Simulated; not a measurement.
**Zr in Al(100), 2x2: scattering by a point defect**

The cell holds 48 atoms: 47 Al and 1 Zr. Cell: a = 5.725 Å, b = 5.725 Å, c = 24.288 Å, α = 90.0°, β = 90.0°, γ = 90.0°. It derives from Al. Regions: lead, 24 atoms (24 Al); scattering region, 24 atoms (23 Al and 1 Zr). The structure is stacked along c, and the current runs across the ab planes.

| Quantity | Value |
| --- | --- |
| method | plane-wave DFT, PBE, PAW files; relaxation with the lead's layers held; PAW set soft_1 (and 2 further levels or steps) |
| program | unnamed code |
| settings of one run | cutoff 420 eV, 4×4×1 k-mesh, Fermi-Dirac occupations, smearing width 0.1 eV, face Al(100), defect Zr, site substitutional, lateral cell 2x2, PAW set soft 1 |
| cost | 3 runs, 8.5 min in all on 4 threads of Arm Neoverse V2, shared host (the runs of this entry) |
| notes | This run has no spin polarisation although its electron count is odd. The program’s warnings: symmetry narrowed by constraints. |
| share of channels that pass, rigid | 0.635 |
| area resistance, rigid | 0.389 fΩ m² |
| resistivity per at.% from the area resistance, times 3/4, rigid | 5.77 µΩ cm |
| share of channels that pass, relaxed | 0.639 |
| area resistance, relaxed | 0.388 fΩ m² |
| resistivity per at.% from the area resistance, times 3/4, relaxed | 5.75 µΩ cm |

The plane of defects adds 0.39 fΩ m². Scaled to one atomic per cent that is 7.7 µΩ cm as it stands and 5.8 with the factor 3/4 for isotropic scattering on a spherical Fermi surface; with the reflection in place of the resistance taken as linear in the density it would be 3.7. These are rough estimates of the dilute value, not bounds. One Zr in each 2x2 cell reflects 36 % of the lead's channels.

[Hosts, paths, dates, database ids (printed as entryN), source tags and the programs' standing remarks are cut or masked in the printed files.]
